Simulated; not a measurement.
# Rb2TcF6 (started from the K2PtCl6 type) (Fm-3m): how robust is the cRPA U?

Aim: hold the target of a cRPA run on Rb2TcF6 (started from the K2PtCl6 type) (Fm-3m) and move one thing at a time.

Program: an electronic-structure code. Level of theory: constrained RPA on PBEsol, plane waves, PAW. Results are calculated unless marked as measured.

This is a report of a sequence of runs, with most program output left out.

The structure was built from a prototype and need not be the compound's stable phase.

## (1) Set-up

It takes space group Fm-3m (No. 225, cubic). The conventional cell has a = 8.593 Å, b = 8.593 Å, c = 8.593 Å, α = 90.00°, β = 90.00°, γ = 90.00°. Nearest to Rb lie 12 F at 3.05 Å. Nearest to Tc lie 6 F at 1.93 Å. Nearest to F lie 1 Tc at 1.93 Å and 4 Rb at 3.05 Å. Farther neighbours and most contacts between anions are not listed.

The structure was relaxed with PBEsol. The structure type comes from a generator and need not be one that this composition takes. The structure was generated from a model, not taken from a measurement. The runs that relaxed it are not among those shown. The program's search for lower electronic states was switched off, so nothing shows that the state found is the lowest. The default PAW set here is soft_2. Its files were made with PBE.

## (2) Base: Tc t2g, bands v2 to c1, 4×4×4 mesh, medium accuracy

Constrained RPA screens the interaction with every transition except those inside the target bands, which a later many-body model would treat itself.

Input file input.yaml:

```yaml
crystal:
  lattice:
    - [4.29651174, 0.0, 4.29651174]
    - [4.29651174, 4.29651174, 0.0]
    - [0.0, 4.29651174, 4.29651174]
  atoms:
    - { symbol: Rb, position: [0.25, 0.25, 0.25] }
    - { symbol: Rb, position: [0.75, 0.75, 0.75] }
    - { symbol: Tc, position: [0.0, 0.0, 0.0] }
    - { symbol: F, position: [0.2250986423, 0.2250986423, 0.7749013577] }
    - { symbol: F, position: [0.7749013577, 0.7749013577, 0.2250986423] }
    - { symbol: F, position: [0.2250986423, 0.7749013577, 0.2250986423] }
    - { symbol: F, position: [0.7749013577, 0.2250986423, 0.7749013577] }
    - { symbol: F, position: [0.7749013577, 0.2250986423, 0.2250986423] }
    - { symbol: F, position: [0.2250986423, 0.7749013577, 0.7749013577] }
kpoints:
  mp_grid: { grid: [8, 8, 8] }
hamiltonian:
  xc: pbesol
scf:
  occupations: { method: gaussian, width: 0.08 }
  n_extra_bands: 19
  max_iter: 150
  lower_state_search: "off"
output:
  crpa:
    kmesh: [4, 4, 4]
    target_bands: [v2, c1]
    projections: [{ species: Tc, l: d, shell: 4, orbitals: [dxz, dyz, dxy] }]
  local_orbitals:
    kmesh: [8, 8, 8]
    orbitals: [{ species: Tc, l: d, shell: 4, orbitals: [dxz, dyz, dxy] }]
    window: { bands: [v2, c1] }
    seedname: lo
```

The run is started by

```bash
$ dft run input.yaml --threads 4 --pin off --max-ram 14745MiB --backend cpu --events-out ev --progress --plain --runs-dir out
```

It took 2.9 min on 4 threads of Arm Neoverse V2, shared host; peak memory 1.2 GiB; 11 min of CPU time.

This step gave:

- U: 5.649 eV
- U prime (inter-orbital): 4.889 eV
- J: 0.3358 eV
- bare V: 13.20 eV
- bare J: 0.4646 eV
- stated bound on U: 0.01900 eV
- U over bare V: 0.4280
- electrons in the window: 3.000
- head of the constrained inverse dielectric matrix: 0.4624
- least eigenvalue of the projection's overlap: 0.7367
- target functions: 3
- bands in the sums: 78
- r.m.s. miss of the model bands: 1.92e-6 eV
- width of the target bands: 0.1712 eV
- weight of the projected orbitals in the window: 0.7404

On the Tc t2g shell, screening brings the on-site interaction from 13.2 eV down to U = 5.65 eV.

## (3) Changed: 2×2×2 mesh

input.yaml, as its differences from that of step 2:

```diff
@@ -26,9 +26,4 @@
   crpa:
-    kmesh: [4, 4, 4]
+    kmesh: [2, 2, 2]
     target_bands: [v2, c1]
     projections: [{ species: Tc, l: d, shell: 4, orbitals: [dxz, dyz, dxy] }]
-  local_orbitals:
-    kmesh: [8, 8, 8]
-    orbitals: [{ species: Tc, l: d, shell: 4, orbitals: [dxz, dyz, dxy] }]
-    window: { bands: [v2, c1] }
-    seedname: lo
```

The job ended after 19 s (4 threads; peak memory 0.89 GiB).

Numbers from this step:

- U: 5.693 eV
- U prime (inter-orbital): 4.932 eV
- J: 0.3359 eV
- bare V: 13.27 eV
- bare J: 0.4646 eV
- stated bound on U: 0.01956 eV
- U over bare V: 0.4290
- electrons in the window: 3.000
- head of the constrained inverse dielectric matrix: 0.4615
- least eigenvalue of the projection's overlap: 0.7367
- target functions: 3
- bands in the sums: 78
- width of the target bands: 0.1712 eV
- weight of the projected orbitals in the window: 0.7404

On the Tc t2g shell, screening brings the on-site interaction from 13.3 eV down to U = 5.69 eV.

## (4) Changed: smooth pair densities

input.yaml, as its differences from that of step 3:

```diff
@@ -26,4 +26,5 @@
   crpa:
-    kmesh: [2, 2, 2]
+    kmesh: [4, 4, 4]
     target_bands: [v2, c1]
     projections: [{ species: Tc, l: d, shell: 4, orbitals: [dxz, dyz, dxy] }]
+    pair_densities: pseudo
```

The job ended after 4.2 min (4 threads; peak memory 1.1 GiB; 16 min of CPU time).

This step gave:

```yaml
u: 5.657 eV
u_prime_inter_orbital: 4.888 eV
j: 0.3396 eV
bare_v: 13.20 eV
bare_j: 0.4646 eV
stated_bound_on_u: 0.002167 eV
u_over_bare_v: 0.4286
electrons_in_the_window: 3.000
head_of_the_constrained_inverse_dielectric_matrix: 0.4626
least_eigenvalue_of_the_projection_s_overlap: 0.7367
target_functions: 3
bands_in_the_sums: 78
width_of_the_target_bands: 0.1712 eV
weight_of_the_projected_orbitals_in_the_window: 0.7404
```

On the Tc t2g shell, screening brings the on-site interaction from 13.2 eV down to U = 5.66 eV.

## (5) Changed: sums over states on smooth products

input.yaml, as its differences from that of step 4:

```diff
@@ -29,2 +29,5 @@
     projections: [{ species: Tc, l: d, shell: 4, orbitals: [dxz, dyz, dxy] }]
+    accuracy: sum_over_states
     pair_densities: pseudo
+    n_empty_bands: 76
+    ecut_chi: 136
```

The job ended after 25 s (4 threads; peak memory 1 GiB).

This variant gives U = 5.86 eV against 5.65 eV. It is a finite sum over empty states with no bound on its error and stays out of the table below.

## (6) Changed: volume +3 %

The cell differs from the one that the last finished run ended in (a 6.076 → 6.136 Å, b 6.076 → 6.136 Å, c 6.076 → 6.136 Å).

input.yaml, as its differences from that of step 5:

```diff
@@ -2,5 +2,5 @@
   lattice:
-    - [4.29651174, 0.0, 4.29651174]
-    - [4.29651174, 4.29651174, 0.0]
-    - [0.0, 4.29651174, 4.29651174]
+    - [4.3390542269, 0.0, 4.3390542269]
+    - [4.3390542269, 4.3390542269, 0.0]
+    - [0.0, 4.3390542269, 4.3390542269]
   atoms:
@@ -29,5 +29,6 @@
     projections: [{ species: Tc, l: d, shell: 4, orbitals: [dxz, dyz, dxy] }]
-    accuracy: sum_over_states
-    pair_densities: pseudo
-    n_empty_bands: 76
-    ecut_chi: 136
+  local_orbitals:
+    kmesh: [8, 8, 8]
+    orbitals: [{ species: Tc, l: d, shell: 4, orbitals: [dxz, dyz, dxy] }]
+    window: { bands: [v2, c1] }
+    seedname: lo
```

Run time: 3 min. Hardware: 4 threads; peak memory 1.2 GiB.

This step gave:

```
U                                                 : 5.646 eV
U prime (inter-orbital)                           : 4.885 eV
J                                                 : 0.3354 eV
bare V                                            : 13.19 eV
bare J                                            : 0.4651 eV
stated bound on U                                 : 0.01913 eV
U over bare V                                     : 0.4280
electrons in the window                           : 3.000
head of the constrained inverse dielectric matrix : 0.4665
least eigenvalue of the projection's overlap      : 0.7386
target functions                                  : 3
bands in the sums                                 : 78
r.m.s. miss of the model bands                    : 2.24e-6 eV
width of the target bands                         : 0.1571 eV
weight of the projected orbitals in the window    : 0.7427
```

On the Tc t2g shell, screening brings the on-site interaction from 13.2 eV down to U = 5.65 eV.

## (7) Changed: PBE

This step: constrained RPA on PBE, plane waves, PAW.

input.yaml, as its differences from that of step 6:

```diff
@@ -2,5 +2,5 @@
   lattice:
-    - [4.3390542269, 0.0, 4.3390542269]
-    - [4.3390542269, 4.3390542269, 0.0]
-    - [0.0, 4.3390542269, 4.3390542269]
+    - [4.29651174, 0.0, 4.29651174]
+    - [4.29651174, 4.29651174, 0.0]
+    - [0.0, 4.29651174, 4.29651174]
   atoms:
@@ -18,3 +18,3 @@
 hamiltonian:
-  xc: pbesol
+  xc: pbe
 scf:
@@ -29,6 +29 @@
     projections: [{ species: Tc, l: d, shell: 4, orbitals: [dxz, dyz, dxy] }]
-  local_orbitals:
-    kmesh: [8, 8, 8]
-    orbitals: [{ species: Tc, l: d, shell: 4, orbitals: [dxz, dyz, dxy] }]
-    window: { bands: [v2, c1] }
-    seedname: lo
```

It took 2.8 min on 4 threads; peak memory 1.2 GiB.

Numbers from this step:

* U: 5.702 eV
* U prime (inter-orbital): 4.935 eV
* J: 0.3398 eV
* bare V: 13.28 eV
* bare J: 0.4699 eV
* stated bound on U: 0.01905 eV
* U over bare V: 0.4295
* electrons in the window: 3.000
* head of the constrained inverse dielectric matrix: 0.4659
* least eigenvalue of the projection's overlap: 0.7388
* target functions: 3
* bands in the sums: 78
* width of the target bands: 0.1659 eV
* weight of the projected orbitals in the window: 0.7424

On the Tc t2g shell, screening brings the on-site interaction from 13.3 eV down to U = 5.70 eV.

## (8) Side by side

Times are wall times on 4 threads of Arm Neoverse V2, shared host, good to a factor of about two.

```csv
run,bare V (eV),U (eV),J (eV),bound on U (eV),width (eV),time
target window,13.20,5.649,0.336,0.0190,0.17,2.9 min
2×2×2 mesh,13.27,5.693,0.336,0.0196,0.17,19 s
smooth pair densities,13.20,5.657,0.340,0.0022,0.17,4.2 min
volume +3 %,13.19,5.646,0.335,0.0191,0.16,3 min
PBE,13.28,5.702,0.340,0.0191,0.17,2.8 min
```

## (9) What came out

```yaml
target_window: U 5.65 eV, J 0.34 eV
2x2x2_mesh: U 5.69 eV, J 0.34 eV
smooth_pair_densities: U 5.66 eV, J 0.34 eV
volume_plus_3: U 5.65 eV, J 0.34 eV
pbe: U 5.70 eV, J 0.34 eV
```

2×2×2 mesh moves U by +0.04 eV at 0.11 times the time. Smooth pair densities moves U by +0.01 eV (within the solver's bounds, for the mean over orbitals). Volume +3 % moves U by −0.003 eV (within the solver's bounds, for the mean over orbitals). PBE moves U by +0.05 eV. The printed bound covers the solver alone, not the mesh, and no denser mesh than the base was run. The parent state is non-magnetic and the interaction static (zero frequency); U depends on the window and the orbitals, so it belongs to this model alone.

[Paths, hosts, dates, memory and timing lines, banners, echoed tables and standing remarks are left out of the program output.]

[Logs are printed without paths, hosts, clocks, repeated set-up lines and the standing remarks that a program may print on its own settings, such as how far it seeks lower states.]

[Runs of the session that timed out or met a known fault of the program may be left out.]

[Hosts, paths, dates, database ids (printed as entryN), source tags and the programs' standing remarks are cut or masked in the printed files.]
